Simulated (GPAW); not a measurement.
# 1 ML V on Au(111), fcc site, 1 substrate layers: a ladder in the k mesh

Two starts of 1 ML V on Au(111), fcc site, 1 substrate layers are run at each rung of the k mesh. Which rung is enough?

Main program and level: GPAW 26.7.0; revPBE; plane waves with GPAW's PAW setups, scalar-relativistic.

### Step 1. Starting point

The cell holds 2 atoms: 1 Au and 1 V. Cell: a = 2.878 Å, b = 2.878 Å, c = 16.228 Å, α = 90.0°, β = 90.0°, γ = 120.0°. pseudomorphic film on the substrate's lattice, hard-sphere layer spacings, unrelaxed, 14 A of vacuum. Vacuum lies along c.

### Step 2. Rung 1 (mesh 4×4×1), start ferro +

The ladder starts at a coarse mesh; cost grows with the number of points.

Input file order1.py:

```python
import json
import numpy as np
from ase import Atoms
from ase.parallel import paropen, parprint
from gpaw import GPAW

atoms = Atoms(['Au', 'V'],
    cell=[[2.877925, 0.0, 0.0],
         [-1.438962, 2.492356, 0.0],
         [0.0, 0.0, 16.227513]],
    scaled_positions=[[0.0, 0.0, 0.431366],
         [0.666667, 0.333333, 0.568634]],
    pbc=True,
    magmoms=[0.0, 1.5])
atoms.calc = GPAW(mode={'name': 'pw', 'ecut': 550},
    xc='revPBE',
    kpts={'size': (4, 4, 1), 'gamma': True},
    occupations={'name': 'fermi-dirac', 'width': 0.05},
    convergence={'density': 1e-05, 'energy': 1e-05},
    maxiter=200,
    symmetry={'tolerance': 1e-4},
    txt='order1.txt')
e = atoms.get_potential_energy(force_consistent=True)
res = {'free_energy': e, 'energy_sigma0': atoms.get_potential_energy(), 'fermi_energy': atoms.calc.get_fermi_level()}
res['moments'] = atoms.get_magnetic_moments().tolist()
res['total'] = atoms.get_magnetic_moment()
parprint('site moments (muB):', np.round(res['moments'], 3))
parprint(f"total moment: {res['total']:.3f} muB")
parprint(f'free energy: {e:.6f} eV')
atoms.calc.write('order1.gpw')
with paropen('results.json', 'w') as f:
    json.dump(res, f)
```

Run with:

```console
> OMP_NUM_THREADS=1 mpirun -n 2 gpaw python order1.py > order1.log
```

Numbers of over 12 decimals in the logs are rounded to 6 here.

The log of the run:

```text
site moments (muB): [-0.01   1.583]
total moment: 2.039 muB
free energy: -8.988484 eV

--- order1.txt ---
Input parameters:
  mode=PW(ecut=550),
  convergence={'density': 1e-05, 'energy': 1e-05},
  kpts=MonkhorstPack(size=(4, 4, 1), gamma=True),
  maxiter=200,
  occupations=Occupations(name='fermi-dirac', width=0.05),
  symmetry=Symmetry(tolerance=0.0001),
  xc=XC(name='revPBE')

Diagonalizing LCAO Hamiltonian
Converting LCAO to pw mode

           V

       Au

Atoms  # Å, Bohr magnetons
|   | symbol |        x |        y |        z |    initial magnetic moments |
|---|--------|----------|----------|----------|-----------------------------|
| 0 |     Au | 0.000000 | 0.000000 | 6.999997 | ( 0.0000,  0.0000,  0.0000) |
| 1 |      V | 1.438964 | 0.830785 | 9.227516 | ( 0.0000,  0.0000,  1.5000) |

Unit cell  # Å
| periodic |         x |        y |         z |   lengths |     angles |
|----------|-----------|----------|-----------|-----------|------------|
|      yes |  2.877925 | 0.000000 |  0.000000 |  2.877925 |  90.000000 |
|      yes | -1.438962 | 2.492356 |  0.000000 |  2.877925 |  90.000000 |
|      yes |  0.000000 | 0.000000 | 16.227513 | 16.227513 | 119.999993 |

Number of symmetries: 6

BZ-sampling:
  Number of BZ points: 16
  Number of IBZ points: 4

  Monkhorst-Pack size: [4, 4, 1]
  Monkhorst-Pack shift: [0.125, 0.125, 0.0]

Plane wave coefficients: 3471
Cutoff: 550.0 eV

Spin-components: 2 (collinear spins)
Bands:           20
Projectors:      12
Spin-degeneracy: 1
Datatype:        complex128

Parallelization:
  kpt:    2
  domain: 1
  band:   1

Density:
  Valence electrons: 24.0
  Components: 2
  Grid points: [16 16 90]
  Charge: 0.0  # |e|

Potential:
  Grid points: [16 16 90]

[... setups left out ...]
Reference energy: -542432.815207  # eV

eigensolver:
  PPCG
  Converge bands: occupied
  niter=2

density mixing:
  MSR1-Mixer
  Pratt-step length: 0.05
  Maximum mixing coefficient: 0.75
  Old densities: 10
  SVD Regularization: 0.005
  Good broyden scale: 1.0
  Trust region scale: 1.0
  Backstep threshold: 4.0
  History deletion threshold: 6.0
  Fourier metric: weight=20.0, sigma=0.015

occupation numbers:
  Fermi-Dirac:
    width: 0.0500  # eV

poisson solver:
  ecut: 4400.0  # eV

xc functional:
  name: revPBE with 2 nearest neighbor stencil

convergence criteria:
- Maximum integral of absolute [dens]ity change: 1e-05 electrons / valence electron
- Maximum [total energy] change in last 3 cyles: 1e-05 eV / valence electron
- Maximum integral of absolute [eigenst]ate change: 4e-08 eV^2 / valence electron
maximum number of iterations: 200

SCF iterations
|iter     |      energy | eigst |  dens |  magmom |
|---------|-------------|-------|-------|---------|
|iter:   1|       0s |  -12.831160 | +0.35 |       |  +1.5023|
|iter:   2|       1s |   -9.788245 | -0.58 | -0.68 |  +1.5022|
|iter:   3|       2s |   -9.382884 | -1.88 | -0.99 |  +1.4953|
|iter:   4|       2s |   -9.148587 | -1.68 | -1.07 |  +1.4517|
|iter:   5|       3s |   -8.954110 | -1.76 | -1.21 |  +1.3836|
|iter:   6|       4s |   -8.907384 | -2.15 | -1.45 |  +1.3260|
|iter:   7|       5s |   -8.911273 | -2.94 | -1.79 |  +1.3336|
|iter:   8|       6s |   -8.919947 | -3.16 | -1.94 |  +1.3545|
|iter:   9|       7s |   -8.931093 | -3.05 | -2.10 |  +1.3948|
|iter:  10|       7s |   -8.943497 | -2.96 | -2.14 |  +1.4675|
|iter:  11|       8s |   -8.953855 | -2.95 | -2.12 |  +1.5722|
|iter:  12|       9s |   -8.963664 | -2.47 | -2.08 |  +1.8233|
|iter:  13|      10s |   -8.965496 | -3.10 | -2.23 |  +1.7522|
[...]
|iter:  17|      14s |   -8.973054 | -3.21 | -2.22 |  +1.8822|
|iter:  18|      14s |   -8.971606 | -4.09 | -2.29 |  +1.8487|
|iter:  19|      15s |   -8.974478 | -3.06 | -2.28 |  +1.8975|
|iter:  20|      16s |   -8.977697 | -3.18 | -2.15 |  +2.0118|
|iter:  21|      17s |   -8.976392 | -3.51 | -2.56 |  +2.0967|
|iter:  22|      18s |   -8.978067 | -3.45 | -2.49 |  +2.0154|
|iter:  23|      19s |   -8.977658 | -4.28 | -3.05 |  +2.0499|
|iter:  24|      20s |   -8.977794 | -4.92 | -3.13 |  +2.0381|
|iter:  25|      20s |   -8.977738c| -5.59 | -3.83 |  +2.0360|
|iter:  26|      21s |   -8.977718c| -6.41 | -3.93 |  +2.0375|
|iter:  27|      22s |   -8.977698c| -6.92 | -4.22 |  +2.0393|
|iter:  28|      23s |   -8.977697c| -7.52c| -4.67 |  +2.0390|
|iter:  29|      24s |   -8.977693c| -7.81c| -4.97 |  +2.0392|
|iter:  30|      24s |   -8.977690c| -7.98c| -5.32c|  +2.0393|

Converged in 30 steps
Energy contributions relative to reference atoms: (reference = -542432.815207)

Energy contributions:
  Kinetic:         -11.791645
  Coulomb:           9.625140
  Zero:              0.258737
  External:          0.000000
  Xc:               -7.059129
  Entropy:          -0.021588
  Spinorbit:         0.000000
  ----------------------------
  Free energy:      -8.988484
  Extrapolated:     -8.977690

dipole moment: (-2.509629, -9.958243, -0.006471)  # |e|*Ang

Total magnetic moment: (0.000000, 0.000000, 2.039282)

Local magnetic moments
|        x |        y |         z |
|----------|----------|-----------|
| 0.000000 | 0.000000 | -0.009541 |  # Au   0
| 0.000000 | 0.000000 |  1.582714 |  # V    1

Fermi level: -0.254
Eigenvalues  # (at kpt = [0.000, 0.000, 0.000])
| band index |      eig [eV] | occ [0-1] |      eig [eV] | occ [0-1] |
|------------|---------------|-----------|---------------|-----------|
|          0 |       -65.405 |     1.000 |       -63.787 |     1.000 |
|        ... |               |           |               |           |
|          5 |        -6.023 |     1.000 |        -5.689 |     1.000 |
|          6 |        -4.707 |     1.000 |        -4.709 |     1.000 |
|          7 |        -4.707 |     1.000 |        -4.709 |     1.000 |
|          8 |        -3.431 |     1.000 |        -3.361 |     1.000 |
|          9 |        -3.382 |     1.000 |        -3.361 |     1.000 |
|         10 |        -3.382 |     1.000 |        -2.763 |     1.000 |
|         11 |        -1.488 |     1.000 |         0.122 |     0.001 |
|         12 |        -0.600 |     0.999 |         0.457 |     0.000 |
|         13 |        -0.600 |     0.999 |         0.842 |     0.000 |
|         14 |        -0.228 |     0.371 |         0.842 |     0.000 |
|         15 |         0.639 |     0.000 |         2.016 |     0.000 |
|         16 |         0.639 |     0.000 |         2.017 |     0.000 |
|         17 |         3.552 |     0.000 |         3.741 |     0.000 |
|         18 |         3.721 |     0.000 |         4.038 |     0.000 |
|         19 |         5.594 |     0.000 |         5.775 |     0.000 |

No gap
No difference between direct/indirect transitions
```

Wall time 29 s (2 MPI ranks of Arm Neoverse N1, shared host); peak memory 0.44 GiB.

Numbers from this step:

```
magnetization  : 2.039 μB
final state    : ferromagnetic
largest moment : 1.583 μB
```

After 30 cycles the largest moment stands at 1.58 μB.

### Step 3. Rung 1 (mesh 4×2×1), start antiferro q=(0,1/2,0) +-

The second start gives the energy difference between the two end states, the quantity that is followed up the ladder. Its q is in fractions of the reciprocal vectors of the first run's cell.

Input file order2.py:

```python
import json
import numpy as np
from ase import Atoms
from ase.parallel import paropen, parprint
from gpaw import GPAW

atoms = Atoms(['Au', 'Au', 'V', 'V'],
    cell=[[2.877925, 0.0, 0.0],
         [-2.877924, 4.984712, 0.0],
         [0.0, 0.0, 16.227513]],
    scaled_positions=[[0.0, 0.0, 0.431366],
         [0.0, 0.5, 0.431366],
         [0.666667, 0.1666665, 0.568634],
         [0.666667, 0.6666665, 0.568634]],
    pbc=True,
    magmoms=[0.0, 0.0, 1.5, -1.5])
atoms.calc = GPAW(mode={'name': 'pw', 'ecut': 550},
    xc='revPBE',
    kpts={'size': (4, 2, 1), 'gamma': True},
    occupations={'name': 'fermi-dirac', 'width': 0.05},
    convergence={'density': 1e-05, 'energy': 1e-05},
    maxiter=200,
    symmetry={'tolerance': 1e-4},
    txt='order2.txt')
e = atoms.get_potential_energy(force_consistent=True)
res = {'free_energy': e, 'energy_sigma0': atoms.get_potential_energy(), 'fermi_energy': atoms.calc.get_fermi_level()}
res['moments'] = atoms.get_magnetic_moments().tolist()
res['total'] = atoms.get_magnetic_moment()
parprint('site moments (muB):', np.round(res['moments'], 3))
parprint(f"total moment: {res['total']:.3f} muB")
parprint(f'free energy: {e:.6f} eV')
atoms.calc.write('order2.gpw')
with paropen('results.json', 'w') as f:
    json.dump(res, f)
```

Run with:

```console
> OMP_NUM_THREADS=1 mpirun -n 2 gpaw python order2.py > order2.log
```

The log of the run:

```text
site moments (muB): [ 0.013 -0.013  2.147 -2.147]
total moment: -0.000 muB
free energy: -18.334811 eV

--- order2.txt ---
Input parameters:
  mode=PW(ecut=550),
  convergence={'density': 1e-05, 'energy': 1e-05},
  kpts=MonkhorstPack(size=(4, 2, 1), gamma=True),
  maxiter=200,
  occupations=Occupations(name='fermi-dirac', width=0.05),
  symmetry=Symmetry(tolerance=0.0001),
  xc=XC(name='revPBE')

Diagonalizing LCAO Hamiltonian
Converting LCAO to pw mode

            V
               V

        Au
           Au

Atoms  # Å, Bohr magnetons
|   | symbol |         x |        y |        z |    initial magnetic moments |
|---|--------|-----------|----------|----------|-----------------------------|
| 0 |     Au |  0.000000 | 0.000000 | 6.999997 | ( 0.0000,  0.0000,  0.0000) |
| 1 |     Au | -1.438962 | 2.492356 | 6.999997 | ( 0.0000,  0.0000,  0.0000) |
| 2 |      V |  1.438964 | 0.830785 | 9.227516 | ( 0.0000,  0.0000,  1.5000) |
| 3 |      V |  0.000002 | 3.323141 | 9.227516 | ( 0.0000,  0.0000, -1.5000) |

Number of symmetries: 1

BZ-sampling:
  Number of BZ points: 8
  Number of IBZ points: 6

  Monkhorst-Pack size: [4, 2, 1]
  Monkhorst-Pack shift: [0.125, 0.25, 0.0]

Plane wave coefficients: 6832
Cutoff: 550.0 eV

Spin-components: 2 (collinear spins)
Bands:           33
Projectors:      24
Spin-degeneracy: 1
Datatype:        complex128

Parallelization:
  kpt:    2
  domain: 1
  band:   1

Density:
  Valence electrons: 48.0
  Components: 2
  Grid points: [16 32 90]
  Charge: 0.0  # |e|

Potential:
  Grid points: [16 32 90]

[... setups left out ...]
Reference energy: -1084865.630413  # eV

convergence criteria:
[...]
|iter:  22|      75s |  -18.313222c| -7.66c| -5.26c|  -0.0000|

Converged in 22 steps
Energy contributions relative to reference atoms: (reference = -1084865.630413)

Energy contributions:
  Kinetic:         -20.046080
  Coulomb:          17.143627
  Zero:              0.504907
  External:          0.000000
  Xc:              -15.894086
  Entropy:          -0.043179
  Spinorbit:         0.000000
  ----------------------------
  Free energy:     -18.334811
  Extrapolated:    -18.313222

dipole moment: (-5.149769, -19.874287, -0.016252)  # |e|*Ang

Total magnetic moment: (0.000000, 0.000000, -0.000005)

Local magnetic moments
|        x |        y |         z |
|----------|----------|-----------|
| 0.000000 | 0.000000 |  0.012769 |  # Au   0
| 0.000000 | 0.000000 | -0.012770 |  # Au   1
| 0.000000 | 0.000000 |  2.147458 |  # V    2
| 0.000000 | 0.000000 | -2.147460 |  # V    3

Fermi level: -0.310
Eigenvalues  # (at kpt = [0.000, 0.000, 0.000])
| band index |      eig [eV] | occ [0-1] |      eig [eV] | occ [0-1] |
|------------|---------------|-----------|---------------|-----------|
|          0 |       -65.381 |     1.000 |       -65.381 |     1.000 |
|        ... |               |           |               |           |
|         15 |        -4.011 |     1.000 |        -4.011 |     1.000 |
|         16 |        -3.547 |     1.000 |        -3.547 |     1.000 |
|         17 |        -3.526 |     1.000 |        -3.526 |     1.000 |
|         18 |        -3.211 |     1.000 |        -3.211 |     1.000 |
[...]
|         28 |         1.049 |     0.000 |         1.049 |     0.000 |
|         29 |         1.902 |     0.000 |         1.902 |     0.000 |
|         30 |         2.336 |     0.000 |         2.336 |     0.000 |
|        ... |               |           |               |           |
|         32 |         2.743 |     0.000 |         2.743 |     0.000 |

No gap
No difference between direct/indirect transitions
```

Run time: 85 s. Hardware: 2 MPI ranks; peak memory 0.63 GiB.

Spin moment in the augmentation sphere by atom:

| atom | spin moment in the augmentation sphere (μB) |
| --- | --- |
| Au1 | 0.01 |
| Au2 | -0.01 |
| V3 | 2.15 |
| V4 | -2.15 |

Read from the output:

* magnetization: 0 μB
* final state: antiferromagnetic

This start lies -178.9 meV a seeded atom from the first; its largest moment is 2.15 μB.

### Step 4. Rung 2 (mesh 6×6×1), start ferro +

order1.py is the script of step 2 with these lines changed:

```diff
@@ -16,3 +16,3 @@
     xc='revPBE',
-    kpts={'size': (4, 4, 1), 'gamma': True},
+    kpts={'size': (6, 6, 1), 'gamma': True},
     occupations={'name': 'fermi-dirac', 'width': 0.05},
```

Run with:

```console
> OMP_NUM_THREADS=1 mpirun -n 2 gpaw python order1.py > order1.log
```

The log of the run:

```text
site moments (muB): [0.032 1.657]
total moment: 2.215 muB
free energy: -9.122868 eV

--- order1.txt ---
Input parameters:
  mode=PW(ecut=550),
  convergence={'density': 1e-05, 'energy': 1e-05},
  kpts=MonkhorstPack(size=(6, 6, 1), gamma=True),
  maxiter=200,
  occupations=Occupations(name='fermi-dirac', width=0.05),
  symmetry=Symmetry(tolerance=0.0001),
  xc=XC(name='revPBE')

Diagonalizing LCAO Hamiltonian
[...]
|          7 |        -4.760 |     1.000 |        -4.732 |     1.000 |
|          8 |        -3.502 |     1.000 |        -3.397 |     1.000 |
[...]
|         16 |         0.558 |     0.000 |         1.938 |     0.000 |
|         17 |         3.563 |     0.000 |         3.766 |     0.000 |
|         18 |         3.732 |     0.000 |         4.039 |     0.000 |
|         19 |         5.607 |     0.000 |         5.784 |     0.000 |

No gap
No difference between direct/indirect transitions

[key lines of the parts left out:]
Free energy:      -9.122868
Converged in 19 steps
dipole moment: (-2.541859, -9.953011, -0.001156)  # |e|*Ang
Fermi level: -0.317
```

Elapsed: 27 s, on 2 MPI ranks; peak memory 0.44 GiB; 55 s of CPU time.

This step gave:

| Property | Result |
| --- | --- |
| magnetization | 2.215 μB |
| final state | ferromagnetic |
| largest moment | 1.657 μB |

The largest moment moves by +0.07 μB from rung 1, at 0.93 times its CPU time.

### Step 5. Rung 2 (mesh 6×3×1), start antiferro q=(0,1/2,0) +-

order2.py is the script of step 3 with these lines changed:

```diff
@@ -18,3 +18,3 @@
     xc='revPBE',
-    kpts={'size': (4, 2, 1), 'gamma': True},
+    kpts={'size': (6, 3, 1), 'gamma': True},
     occupations={'name': 'fermi-dirac', 'width': 0.05},
```

Run with:

```console
> OMP_NUM_THREADS=1 mpirun -n 2 gpaw python order2.py > order2.log
```

The log of the run:

```text
site moments (muB): [ 0.022 -0.022  2.192 -2.192]
total moment: 0.000 muB
free energy: -18.500141 eV

--- order2.txt ---
Input parameters:
  mode=PW(ecut=550),
  convergence={'density': 1e-05, 'energy': 1e-05},
  kpts=MonkhorstPack(size=(6, 3, 1), gamma=True),
  maxiter=200,
  occupations=Occupations(name='fermi-dirac', width=0.05),
  symmetry=Symmetry(tolerance=0.0001),
  xc=XC(name='revPBE')

[...]
|         18 |        -3.272 |     1.000 |        -3.272 |     1.000 |
[...]
|         28 |         1.034 |     0.000 |         1.034 |     0.000 |
|         29 |         1.853 |     0.000 |         1.853 |     0.000 |
|         30 |         2.350 |     0.000 |         2.350 |     0.000 |
|        ... |               |           |               |           |
|         32 |         2.782 |     0.000 |         2.782 |     0.000 |

No gap
No difference between direct/indirect transitions

[key lines of the parts left out:]
Free energy:     -18.500141
Converged in 19 steps
dipole moment: (-5.183960, -19.878061, -0.039666)  # |e|*Ang
Fermi level: -0.454
```

The job ended after 2 min (2 MPI ranks; peak memory 0.66 GiB; 3.9 min of CPU time).

Numbers from this step:

| Item | Value |
| --- | --- |
| magnetization | 0 μB |
| final state | antiferromagnetic |
| largest moment | 2.192 μB |

This start lies -127.2 meV a seeded atom from the first, a change of +51.7 meV since rung 1; its largest moment is 2.19 μB.

### Step 6. Rung 3 (mesh 8×8×1), start ferro +

order1.py is the script of step 4 with these lines changed:

```diff
@@ -16,3 +16,3 @@
     xc='revPBE',
-    kpts={'size': (6, 6, 1), 'gamma': True},
+    kpts={'size': (8, 8, 1), 'gamma': True},
     occupations={'name': 'fermi-dirac', 'width': 0.05},
```

Run with:

```console
> OMP_NUM_THREADS=1 mpirun -n 2 gpaw python order1.py > order1.log
```

The log of the run:

```text
site moments (muB): [0.03  1.759]
total moment: 2.354 muB
free energy: -9.128024 eV

--- order1.txt ---
Input parameters:
  mode=PW(ecut=550),
  convergence={'density': 1e-05, 'energy': 1e-05},
  kpts=MonkhorstPack(size=(8, 8, 1), gamma=True),
  maxiter=200,
  occupations=Occupations(name='fermi-dirac', width=0.05),
  symmetry=Symmetry(tolerance=0.0001),
  xc=XC(name='revPBE')

Diagonalizing LCAO Hamiltonian
[...]
|          7 |        -4.729 |     1.000 |        -4.704 |     1.000 |
|          8 |        -3.508 |     1.000 |        -3.365 |     1.000 |
[...]
|         16 |         0.462 |     0.000 |         2.066 |     0.000 |
|         17 |         3.529 |     0.000 |         3.776 |     0.000 |
|         18 |         3.741 |     0.000 |         4.038 |     0.000 |
|         19 |         5.597 |     0.000 |         5.791 |     0.000 |

No gap
No difference between direct/indirect transitions

[key lines of the parts left out:]
Free energy:      -9.128024
Converged in 23 steps
dipole moment: (-2.546816, -9.956050, 0.009310)  # |e|*Ang
Fermi level: -0.303
```

Elapsed: 42 s, on 2 MPI ranks; peak memory 0.45 GiB; 84 s of CPU time.

This step gave:

```yaml
magnetization: 2.354 μB
final_state: ferromagnetic
largest_moment: 1.759 μB
```

The largest moment moves by +0.10 μB from rung 2, at 1.5 times its CPU time.

### Step 7. Rung 3 (mesh 8×4×1), start antiferro q=(0,1/2,0) +-

order2.py is the script of step 5 with these lines changed:

```diff
@@ -18,3 +18,3 @@
     xc='revPBE',
-    kpts={'size': (6, 3, 1), 'gamma': True},
+    kpts={'size': (8, 4, 1), 'gamma': True},
     occupations={'name': 'fermi-dirac', 'width': 0.05},
```

Run with:

```console
> OMP_NUM_THREADS=1 mpirun -n 2 gpaw python order2.py > order2.log
```

The log of the run:

```text
site moments (muB): [ 0.009 -0.009  2.163 -2.163]
total moment: -0.000 muB
free energy: -18.542275 eV

--- order2.txt ---
Input parameters:
  mode=PW(ecut=550),
  convergence={'density': 1e-05, 'energy': 1e-05},
  kpts=MonkhorstPack(size=(8, 4, 1), gamma=True),
  maxiter=200,
  occupations=Occupations(name='fermi-dirac', width=0.05),
  symmetry=Symmetry(tolerance=0.0001),
  xc=XC(name='revPBE')

[...]
|         18 |        -3.290 |     1.000 |        -3.290 |     1.000 |
[...]
|         28 |         0.978 |     0.000 |         0.978 |     0.000 |
|         29 |         1.847 |     0.000 |         1.847 |     0.000 |
|         30 |         2.294 |     0.000 |         2.294 |     0.000 |
|        ... |               |           |               |           |
|         32 |         2.713 |     0.000 |         2.713 |     0.000 |

No gap
No difference between direct/indirect transitions

[key lines of the parts left out:]
Free energy:     -18.542275
Converged in 23 steps
dipole moment: (-5.193824, -19.894462, -0.031084)  # |e|*Ang
Fermi level: -0.445
```

Run time: 3.8 min. Hardware: 2 MPI ranks; peak memory 0.73 GiB.

This step gave:

```
magnetization  : 0 μB
final state    : antiferromagnetic
largest moment : 2.163 μB
```

This start lies -143.1 meV a seeded atom from the first, a change of -15.9 meV since rung 2; its largest moment is 2.16 μB.

(Part 1 of 2 ends here.)

[Logs and program files are shortened in this print: banners, set-up blocks, solver, clock and traceback lines can be left out without a mark of their own.]

[Logs are printed without paths, hosts, clocks, repeated set-up lines and the standing remarks that a program may print on its own settings, such as how far it seeks lower states.]

[Hosts, paths, dates, database ids (printed as entryN), source tags and the programs' standing remarks are cut or masked in the printed files.]

[Where a cell is said to come from a database of computed structures, the database is the Materials Project.]
